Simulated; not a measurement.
# Slab bands of Cu(111)-(√3×√3)R30°-In surface alloy

Wanted: the bands of Cu(111)-(√3×√3)R30°-In surface alloy, and its levels against the vacuum.

Method: plane-wave DFT, PBE, built-in PAW, in the first sound run; inputs show where later runs differ.

### Step 1. The starting structure

The cell holds 15 atoms: 14 Cu and 1 In. Cell: a = 4.421 Å, b = 4.421 Å, c = 26.937 Å, α = 90.0°, β = 90.0°, γ = 60.0°. Vacuum lies along c.

As a file:

```cif
data_structure
_symmetry_space_group_name_H-M 'P 1'
_symmetry_Int_Tables_number 1
_cell_length_a 4.4213
_cell_length_b 4.4213
_cell_length_c 26.9369
_cell_angle_alpha 90.000
_cell_angle_beta 90.000
_cell_angle_gamma 60.000
_cell_volume 456.02
loop_
_atom_site_label
_atom_site_type_symbol
_atom_site_fract_x
_atom_site_fract_y
_atom_site_fract_z
_atom_site_occupancy
Cu1 Cu 0.00000 0.33333 0.33411 1
Cu2 Cu 0.33333 0.66667 0.33411 1
Cu3 Cu 0.66667 0.00000 0.33411 1
Cu4 Cu 0.00000 0.00000 0.41149 1
Cu5 Cu 0.33333 0.33333 0.41149 1
Cu6 Cu 0.66667 0.66667 0.41149 1
Cu7 Cu 0.00000 0.66667 0.48886 1
Cu8 Cu 0.33333 0.00000 0.48886 1
Cu9 Cu 0.66667 0.33333 0.48886 1
Cu10 Cu 0.00000 0.33333 0.56624 1
Cu11 Cu 0.33333 0.66667 0.56624 1
Cu12 Cu 0.66667 0.00000 0.56624 1
Cu13 Cu 0.00000 0.00000 0.64361 1
Cu14 Cu 0.33333 0.33333 0.64361 1
In15 In 0.66667 0.66667 0.66589 1
```

### Step 2. Relaxation

The structure is relaxed first, because levels and dipoles at a surface follow the positions of the outer atoms.

input.yaml reads:

```yaml
crystal:
  lattice:
    - [4.4213289857, 0.0, 0.0]
    - [2.2106644929, 3.8289832201, 0.0]
    - [0.0, 0.0, 26.9369378871]
  atoms:
    - { symbol: Cu, position: [0.0, 0.33333333, 0.3341137006] }
    - { symbol: Cu, position: [0.33333333, 0.66666667, 0.3341137006] }
    - { symbol: Cu, position: [0.66666667, 0.0, 0.3341137006] }
    - { symbol: Cu, position: [0.0, 0.0, 0.4114882886] }
    - { symbol: Cu, position: [0.33333333, 0.33333333, 0.4114882886] }
    - { symbol: Cu, position: [0.66666667, 0.66666667, 0.4114882886] }
    - { symbol: Cu, position: [0.0, 0.66666667, 0.4888628766] }
    - { symbol: Cu, position: [0.33333333, 0.0, 0.4888628766] }
    - { symbol: Cu, position: [0.66666667, 0.33333333, 0.4888628766] }
    - { symbol: Cu, position: [0.0, 0.33333333, 0.5662374647] }
    - { symbol: Cu, position: [0.33333333, 0.66666667, 0.5662374647] }
    - { symbol: Cu, position: [0.66666667, 0.0, 0.5662374647] }
    - { symbol: Cu, position: [0.0, 0.0, 0.6436120527] }
    - { symbol: Cu, position: [0.33333333, 0.33333333, 0.6436120527] }
    - { symbol: In, position: [0.66666667, 0.66666667, 0.6658862994] }
kpoints:
  mp_grid: { grid: [12, 12, 1] }
hamiltonian:
  xc: pbe
scf:
  occupations: { method: fermi_dirac, width: 0.1 }
  convergence: { dr2_threshold: 1.0e-08 }
efield:
  axis: 3
  dipole_correction: true
  ramp_position: 0.97
  ramp_width: 0.06
relax:
  f_tol: 0.01
  max_steps: 60
  constraints: [{ sites: [0, 1, 2, 3, 4, 5] }]
output:
  write_potential: true
  write_density: true
  volumetric_format: npy
```

Command:

```
$ dft run input.yaml --threads 4 --pin off --max-ram 12288MiB --backend cpu --events-out ev --progress --plain --runs-dir out
```

Numbers of over 12 decimals in the logs are rounded to 6 here.

Log:

```text
Engine: dft, aarch64-unknown-linux-gnu
Pseudopotentials: kind: paw
Pseudopotential: Cu, paw, valence charge 19, recommended cutoff 420 eV (normal), Cu.paw
Pseudopotential: In, paw, valence charge 13, recommended cutoff 420 eV (normal), In.paw
Functional definition: PBE
  parameter kappa = 0.804
  parameter beta = 0.066725
  exchange = pbe_x(kappa = kappa, mu = beta*pi^2/3)
  correlation = pbe_c(beta = beta)
Crystal: 15 atoms, lattice volume = 456.021 Å³
Basis set: ecut = 420 eV, 8965 PW (Γ), exchange–correlation on 60×60×384 points (8 copies of the dense FFT grid, shifted against one another)
Bands: 168, of which v1, the nominal top of the filled ones, is band 140 counted from 1 (139 counted from 0)
Symmetry: 6 space group operations
Space group: P31m (ITA 157), of the structure as read, at distance tolerance 7.7e-5 Å
k-points: 19 of 144 (time reversal used)
Non-local potential: Cu, projectors of the file, l = 0: 3, l = 1: 2, l = 2: 3, l = 3: 1
Non-local potential: In, projectors of the file, l = 0: 2, l = 1: 2, l = 2: 2, l = 3: 2
PAW form: soft (Blöchl's): semilocal exchange-correlation on the pseudo side does not see the compensation charge
PAW one-centre angular grid: Cu, 590 points (default); XC on 64 Gauss nodes
PAW one-centre angular grid: In, 590 points (default); XC on 64 Gauss nodes
Initial density: superposition of atomic densities (neutral atoms: chi_scale 0, normalization atom), corrected by the library's trained network
Initial wavefunctions: pseudopotential atomic-orbital guess
Functional: x = pbe(κ = 0.804, μ = 0.219515), c = pbe(β = 0.066725)
SCF iter   1: F=—  HF=-98348.153875 eV  |F-HF|=—  |Δ(HF+E_count)|=         —  Δρ=1.42e-3  dr2=1.04e-1  ethr=1.77e-3  p=0.057 e·Å  D=2.26e-2 V/Å  ΔV_dip=-0.61 eV  dr2_dipole=5.74e-2  V_vac-E_F(+/−)=4.11/4.72 eV  ⟨swp⟩=7.3  Hψ=13025  notcnv=0  defer=224
efield: sawtooth ramp at fractional position 0.9700 (set: `efield.ramp_position`, or a place that a band, a saddle search or an elastic batch's reference lends), width 0.0600; the density the first Hamiltonian is built on has a dipole p = 0.057 e·Å; the dipole correction subtracts the counter field D = 2.26e-2 V/Å, which shifts the + side's vacuum level by -0.61 eV against the − side's; the planar-averaged density in the ramp window peaks in size at 2.9e-5 e/Å³
preconditioner: auto → LDOS  [metal: Δε(μ)=0.090 eV  Ē_g=9.094 eV  σ=0.100 eV  W_gap=0.22  n_scr=122 (ndim 8)  ℏωp=22.5 eV  f_vac=0.563  D(μ)=5.28/eV (n_scr^D=12)  β→1.0]
SCF iter   2: F=—  HF=-98348.173661 eV  |F-HF|=—  |Δ(HF+E_count)|=   1.98e-2  Δρ=2.11e-3  dr2=1.80e-2  ethr=3.74e-5  p=0.058 e·Å  D=2.31e-2 V/Å  ΔV_dip=-0.62 eV  dr2_dipole=1.39e-5  V_vac-E_F(+/−)=4.19/4.81 eV  ⟨swp⟩=2.3  Hψ=5807  notcnv=0  defer=277
SCF iter   3: F=—  HF=-98348.171554 eV  |F-HF|=—  |Δ(HF+E_count)|=   2.11e-3  Δρ=1.24e-3  dr2=4.21e-3  ethr=6.46e-6  p=0.056 e·Å  D=2.23e-2 V/Å  ΔV_dip=-0.60 eV  dr2_dipole=7.54e-7  V_vac-E_F(+/−)=4.19/4.79 eV  ⟨swp⟩=2.2  Hψ=5052  notcnv=0  defer=277
SCF iter   4: F=—  HF=-98348.170917 eV  |F-HF|=—  |Δ(HF+E_count)|=   6.37e-4  Δρ=3.52e-4  dr2=6.24e-4  ethr=1.51e-6  p=0.057 e·Å  D=2.26e-2 V/Å  ΔV_dip=-0.61 eV  dr2_dipole=7.80e-5  V_vac-E_F(+/−)=4.19/4.80 eV  ⟨swp⟩=2.8  Hψ=5669  notcnv=0  defer=277
SCF iter   5: F=—  HF=-98348.170889 eV  |F-HF|=—  |Δ(HF+E_count)|=   2.77e-5  Δρ=1.12e-4  dr2=7.96e-5  ethr=2.24e-7  p=0.057 e·Å  D=2.28e-2 V/Å  ΔV_dip=-0.61 eV  dr2_dipole=1.03e-5  V_vac-E_F(+/−)=4.19/4.81 eV  ⟨swp⟩=2.3  Hψ=4214  notcnv=0  defer=277
SCF iter   6: F=—  HF=-98348.170889 eV  |F-HF|=—  |Δ(HF+E_count)|=   2.83e-8  Δρ=1.23e-4  dr2=5.14e-5  ethr=2.85e-8  p=0.058 e·Å  D=2.30e-2 V/Å  ΔV_dip=-0.62 eV  dr2_dipole=3.38e-6  V_vac-E_F(+/−)=4.19/4.81 eV  ⟨swp⟩=2.0  Hψ=4400  notcnv=0  defer=277
SCF iter   7: F=—  HF=-98348.170890 eV  |F-HF|=—  |Δ(HF+E_count)|=   5.06e-7  Δρ=1.49e-5  dr2=1.86e-6  ethr=1.84e-8  p=0.058 e·Å  D=2.30e-2 V/Å  ΔV_dip=-0.62 eV  dr2_dipole=3.37e-7  V_vac-E_F(+/−)=4.19/4.81 eV  ⟨swp⟩=2.0  Hψ=4280  notcnv=0  defer=277
SCF iter   8: F=—  HF=-98348.171573 eV  |F-HF|=—  |Δ(HF+E_count)|=   6.84e-4  Δρ=2.10e-5  dr2=1.46e-6  ethr=6.67e-10  p=0.058 e·Å  D=2.31e-2 V/Å  ΔV_dip=-0.62 eV  dr2_dipole=2.05e-7  V_vac-E_F(+/−)=4.19/4.82 eV  ⟨swp⟩=3.2  Hψ=6300  notcnv=0  defer=271
SCF iter   9: F=—  HF=-98348.171573 eV  |F-HF|=—  |Δ(HF+E_count)|=   8.03e-8  Δρ=5.02e-6  dr2=8.75e-8  ethr=5.25e-10  p=0.058 e·Å  D=2.31e-2 V/Å  ΔV_dip=-0.62 eV  dr2_dipole=4.61e-10  V_vac-E_F(+/−)=4.19/4.82 eV  ⟨swp⟩=2.1  Hψ=4283  notcnv=0  defer=271
SCF iter  10: F=—  HF=-98348.171573 eV  |F-HF|=—  |Δ(HF+E_count)|=   1.02e-7  Δρ=1.91e-6  dr2=1.67e-8  ethr=3.14e-11  p=0.058 e·Å  D=2.31e-2 V/Å  ΔV_dip=-0.62 eV  dr2_dipole=3.09e-11  V_vac-E_F(+/−)=4.19/4.82 eV  ⟨swp⟩=2.4  Hψ=4856  notcnv=0  defer=271
SCF iter  11: F=—  HF=-98348.171573 eV  |F-HF|=—  |Δ(HF+E_count)|=   5.17e-8  Δρ=1.57e-6  dr2=1.27e-8  ethr=3.58e-12  p=0.058 e·Å  D=2.32e-2 V/Å  ΔV_dip=-0.62 eV  dr2_dipole=1.10e-9  V_vac-E_F(+/−)=4.19/4.82 eV  ⟨swp⟩=9.2  Hψ=21118  notcnv=0
SCF iter  12: F=-98348.171573 eV  HF=-98348.171573 eV  |F-HF|=6.61e-9  |Δ(HF+E_count)|=   2.69e-8  Δρ=4.57e-7  dr2=2.06e-9  ethr=3.58e-12  p=0.058 e·Å  D=2.32e-2 V/Å  ΔV_dip=-0.62 eV  dr2_dipole=2.89e-10  V_vac-E_F(+/−)=4.19/4.82 eV  ⟨swp⟩=8.3  Hψ=19090  notcnv=0
SCF 1 converged in 12 iterations: F = -98348.171573 eV  dr2 = 2.06e-9
  greatest PAW one-centre occupation: 1.000 electrons in one spin orbital (limit 2), on the Cu atom at site 2 (counted from 0), in its partial waves of l = 0
relax step   1: F+E_penalty+E_count = -98348.17157335 eV  Δ(F+E_penalty+E_count) = +0.000e0 eV  max|allowed force component| = 2.287e-1 eV/Å  Δτ_max = 0.0000 Å  (12 SCF iters, accepted)
Initial density: handed on by an earlier stage of this run
Initial wavefunctions: those handed on with the density
iter 1 solved again at ethr=4.68e-6 eV; its pass at ethr=3.10e-3 eV (dr2=1.31e-2 eV) is discarded
SCF iter   1: F=—  HF=-98348.185808 eV  |F-HF|=—  |Δ(HF+E_count)|=         —  Δρ=1.54e-3  dr2=8.04e-3  ethr=4.68e-6  p=0.058 e·Å  D=2.32e-2 V/Å  ΔV_dip=-0.62 eV  dr2_dipole=1.44e-3  V_vac-E_F(+/−)=4.19/4.81 eV  ⟨swp⟩=3.0  Hψ=11656  notcnv=0  defer=293
[...]
SCF 3 converged in 10 iterations: F = -98348.188683 eV  dr2 = 2.88e-9
  greatest PAW one-centre occupation: 1.000 electrons in one spin orbital (limit 2), on the Cu atom at site 0 (counted from 0), in its partial waves of l = 0
relax step   3: F+E_penalty+E_count = -98348.18868324 eV  Δ(F+E_penalty+E_count) = -4.393e-3 eV  max|allowed force component| = 2.005e-2 eV/Å  Δτ_max = 0.0758 Å  (10 SCF iters, accepted)
SCF iter   1: F=—  HF=-98348.188222 eV  |F-HF|=—  |Δ(HF+E_count)|=         —  Δρ=2.17e-4  dr2=1.12e-4  ethr=2.16e-7  p=0.069 e·Å  D=2.76e-2 V/Å  ΔV_dip=-0.74 eV  dr2_dipole=1.48e-5  V_vac-E_F(+/−)=4.08/4.82 eV  ⟨swp⟩=4.1  Hψ=8327  notcnv=0  defer=297
efield: sawtooth ramp at fractional position 0.9700 (set: `efield.ramp_position`, or a place that a band, a saddle search or an elastic batch's reference lends), width 0.0600; the density the first Hamiltonian is built on has a dipole p = 0.069 e·Å; the dipole correction subtracts the counter field D = 2.76e-2 V/Å, which shifts the + side's vacuum level by -0.74 eV against the − side's; the planar-averaged density in the ramp window peaks in size at 2.7e-5 e/Å³
preconditioner: auto → LDOS  [metal: Δε(μ)=0.062 eV  Ē_g=9.068 eV  σ=0.100 eV  W_gap=0.15  n_scr=122 (ndim 8)  ℏωp=22.5 eV  f_vac=0.559  D(μ)=5.35/eV (n_scr^D=12)  β→1.0]
SCF iter   2: F=—  HF=-98348.188197 eV  |F-HF|=—  |Δ(HF+E_count)|=   2.55e-5  Δρ=6.09e-5  dr2=2.55e-5  ethr=4.00e-8  p=0.070 e·Å  D=2.76e-2 V/Å  ΔV_dip=-0.74 eV  dr2_dipole=2.34e-7  V_vac-E_F(+/−)=4.08/4.82 eV  ⟨swp⟩=2.0  Hψ=6102  notcnv=0  defer=293
SCF iter   3: F=—  HF=-98348.188186 eV  |F-HF|=—  |Δ(HF+E_count)|=   1.04e-5  Δρ=6.15e-5  dr2=1.39e-5  ethr=9.13e-9  p=0.070 e·Å  D=2.77e-2 V/Å  ΔV_dip=-0.75 eV  dr2_dipole=2.56e-7  V_vac-E_F(+/−)=4.08/4.82 eV  ⟨swp⟩=2.3  Hψ=5327  notcnv=0  defer=293
SCF iter   4: F=—  HF=-98348.188818 eV  |F-HF|=—  |Δ(HF+E_count)|=   6.32e-4  Δρ=2.03e-5  dr2=2.05e-6  ethr=4.97e-9  p=0.070 e·Å  D=2.77e-2 V/Å  ΔV_dip=-0.75 eV  dr2_dipole=9.81e-9  V_vac-E_F(+/−)=4.08/4.82 eV  ⟨swp⟩=2.0  Hψ=5267  notcnv=0  defer=293
SCF iter   5: F=—  HF=-98348.188818 eV  |F-HF|=—  |Δ(HF+E_count)|=   1.86e-7  Δρ=3.80e-6  dr2=1.24e-7  ethr=7.35e-10  p=0.070 e·Å  D=2.77e-2 V/Å  ΔV_dip=-0.75 eV  dr2_dipole=5.96e-9  V_vac-E_F(+/−)=4.08/4.82 eV  ⟨swp⟩=2.7  Hψ=4688  notcnv=0  defer=293
SCF iter   6: F=—  HF=-98348.188818 eV  |F-HF|=—  |Δ(HF+E_count)|=   8.80e-8  Δρ=3.46e-6  dr2=4.01e-8  ethr=4.43e-11  p=0.070 e·Å  D=2.77e-2 V/Å  ΔV_dip=-0.75 eV  dr2_dipole=1.11e-9  V_vac-E_F(+/−)=4.08/4.82 eV  ⟨swp⟩=2.0  Hψ=5239  notcnv=0  defer=293
SCF iter   7: F=-98348.188818 eV  HF=-98348.188818 eV  |F-HF|=2.04e-8  |Δ(HF+E_count)|=   1.59e-8  Δρ=8.14e-7  dr2=2.19e-9  ethr=3.58e-12  p=0.070 e·Å  D=2.77e-2 V/Å  ΔV_dip=-0.75 eV  dr2_dipole=1.15e-12  V_vac-E_F(+/−)=4.08/4.82 eV  ⟨swp⟩=8.0  Hψ=22138  notcnv=0
SCF 4 converged in 7 iterations: F = -98348.188818 eV  dr2 = 2.19e-9
relax step   4: F+E_penalty+E_count = -98348.18881810 eV  Δ(F+E_penalty+E_count) = -1.349e-4 eV  max|allowed force component| = 1.354e-3 eV/Å  Δτ_max = 0.0030 Å  (7 SCF iters, accepted)
NSCF: frozen V_eff on 19 k-points
the band table was solved once a step of the walk had ended and its energy, with any forces and stress, was formed, with the checks that follow a solve (15353 applications of the Hamiltonian). They found nothing against the state; the energy, forces and stress were not computed again (output.eigenvalues in the input reference)
WARN: The output density's exchange-correlation potential varies sharply where the density is thin. Do not read a vacuum level from v_tot or v_xc, or from such a field of the output density. On a cell that repeats whose density bears no net charge and no dipole along the vacuum's axis use v_es (v_loc + v_h of the components); under efield.dipole_correction with no amplitude use v_es + v_field, which holds any externa [...]
SCF converged after 7 iterations
Free energy (F): -98348.188818 eV
Harris-Foulkes:  -98348.188818 eV  (|F-HF|=2.04e-8)
Internal energy: -98348.016960 eV  (E = F + TS)
E sigma→0 (E₀):  -98348.102889 eV
Entropy (-TS):   -0.171858 eV (-11.457 meV/atom)
Fermi energy:    4.092389 eV
Dipole field:    D = 0.027674 V/Å  (p = 0.069742 e·Å, saw-weighted, corrected)
Work function:   Φ+ = 4.0774 eV   Φ− = 4.8228 eV
Levels:          The Fermi level and band energies are counted from a zero that moves with the ramp; work functions are not
--- Per-component energies (eV) ---
  E_band       = -8488.909025
  E_kinetic    = 4439.427545
  E_local      = -765767.694615  (includes V_loc(G=0)·N_el)
  E_nonlocal   = 5833.028592
  E_hartree    = 377679.359711
  E_xc         = -1464.872916
  E_vxc        = -1711.286356  (∫ρ·V_xc dr)
  E_paw        = -27442.784157  (= ΣΔE_a)
  E_vpaw       = -6643.768991  (= ΣTr[D̂ρ^β])
  E_aug_tail   = 0.003929  (compensation charges beyond the density's cutoff)
  E_efield     = 0.000965  (sawtooth field / dipole correction)
  E_vefield    = 2.649151  (∫n·V_field dr)
  E_ewald      = 308375.513985
  E_smearing   = -0.171858  (= −TS)
  E_closure    = -0.000000  (closes the sum)
  Σ components = -98348.188818   (vs F -98348.188818, Δ=0.00e0)
--- Forces (eV/Å), atoms counted from 1 ---
  atom   1  Cu     0.00061647    -0.00106776    -0.00891544
  atom   2  Cu    -0.00123294     0.00000000    -0.00891544
  atom   3  Cu     0.00061647     0.00106776    -0.00891544
  atom   4  Cu    -0.00000000    -0.00000000     0.01687148
  atom   5  Cu    -0.00000000    -0.00000000     0.01687148
  atom   6  Cu    -0.00000000     0.00000000    -0.00767277
  atom   7  Cu    -0.00024905     0.00000000     0.00034808
  atom   8  Cu     0.00012452    -0.00021568     0.00034808
  atom   9  Cu     0.00012452     0.00021568     0.00034808
  atom  10  Cu    -0.00050188     0.00086927     0.00086114
  atom  11  Cu     0.00100375    -0.00000000     0.00086114
  atom  12  Cu    -0.00050188    -0.00086927     0.00086114
  atom  13  Cu     0.00000000     0.00000000    -0.00135355
  atom  14  Cu    -0.00000000    -0.00000000    -0.00135355
  atom  15  In     0.00000000     0.00000000    -0.00020958
  max |Σ_I F_I| component: 3.49e-5 eV/Å
--- Band table (eV; the first three rows and the last of 19) ---
  k-point 0: bands = [... 136 lower, 3.4778, 6.7670, 7.3036, 7.3036, 7.3132, 7.3908, 7.3908, 7.4737, ... 24 higher]
  k-point 1: bands = [... 136 lower, 3.6886, 5.8921, 6.3579, 6.4696, 6.6484, 6.8169, 6.9303, 7.2434, ... 24 higher]
  k-point 2: bands = [... 136 lower, 4.1535, 4.6135, 5.0673, 5.6454, 5.9334, 5.9585, 6.2713, 6.7803, ... 24 higher]
  k-point 18: bands = [... 136 lower, 2.5271, 2.5343, 2.6643, 2.6643, 3.8161, 3.9819, 3.9819, 5.4968, ... 24 higher]
--- Relaxed structure (4 steps of the walk, 4 accepted, 0 SCFs on fresh bases) ---
  F+E_penalty+E_count = -98348.18881810 eV   max|allowed force component| = 1.354e-3 eV/Å
  atoms:
    - { symbol: Cu, position: [1.6666666935449825e-9, 0.333333, 0.3341137006] }
    - { symbol: Cu, position: [0.333333, 0.666667, 0.3341137006] }
    - { symbol: Cu, position: [0.666667, 1.6666666738076843e-9, 0.3341137006] }
    - { symbol: Cu, position: [0.0, 0.0, 0.4114882886] }
    - { symbol: Cu, position: [0.333333, 0.333333, 0.4114882886] }
    - { symbol: Cu, position: [0.666667, 0.666667, 0.4114882886] }
    - { symbol: Cu, position: [-0.00049315, 0.666667, 0.489293] }
    - { symbol: Cu, position: [0.333826, -0.00049315, 0.489293] }
    - { symbol: Cu, position: [0.666667, 0.333826, 0.489293] }
    - { symbol: Cu, position: [-0.00059944, 0.333933, 0.567227] }
    - { symbol: Cu, position: [0.333933, 0.666667, 0.567227] }
    - { symbol: Cu, position: [0.666667, -0.00059944, 0.567227] }
    - { symbol: Cu, position: [4.1020993954848544e-19, 1.283449239294698e-19, 0.644598] }
    - { symbol: Cu, position: [0.333333, 0.333333, 0.644598] }
    - { symbol: In, position: [0.666667, 0.666667, 0.671781] }
```

Run time: 3.8 min. Hardware: 4 threads of Arm Neoverse V1, shared host; peak memory 2.3 GiB; 15 min of CPU time.

Step by step:

```csv
step,energy less that of the first step (eV),largest force component (eV/Å)
1,0.0000,0.2287
2,-0.0127,0.1078
3,-0.0171,0.0200
4,-0.0172,0.0014
```

The run keeps the 6 symmetry operations that it works with, so distortions that break them were not tested.

The atoms that moved most (Å):

```csv
atom,dx,dy,dz,length
In15,0.000,0.000,0.159,0.159
Cu12,-0.001,-0.002,0.027,0.027
Cu11,0.003,0.000,0.027,0.027
Cu10,-0.001,0.002,0.027,0.027
Cu14,0.000,0.000,0.027,0.027
Cu13,0.000,0.000,0.027,0.027
Cu8,0.001,-0.002,0.012,0.012
Cu7,-0.002,0.000,0.012,0.012
```

This step gave:

* energy at zero smearing: -98348.1029 eV
* work function, upper face: 4.077 eV
* work function, lower face: 4.823 eV
* dipole along the normal: 0.06974 e·Å
* step between the vacuum levels: -0.7455 eV

The relaxation took 4 steps and lowered the energy by 0.017 eV; the largest force on the free atoms ends at 0.0014 eV/Å.

The work function of the upper face is 4.08 eV.

(Part 1 of 3 ends here.)

[Logs are printed without paths, hosts, clocks, repeated set-up lines and the standing remarks that a program may print on its own settings, such as how far it seeks lower states.]

[Hosts, paths, dates, database ids (printed as entryN), source tags and the programs' standing remarks are cut or masked in the printed files.]

[Maps of the electrostatic potential energy from the program leave out the sawtooth potential of an applied field or a dipole correction, so their vacuum need not be flat; planar profiles and work functions include it.]
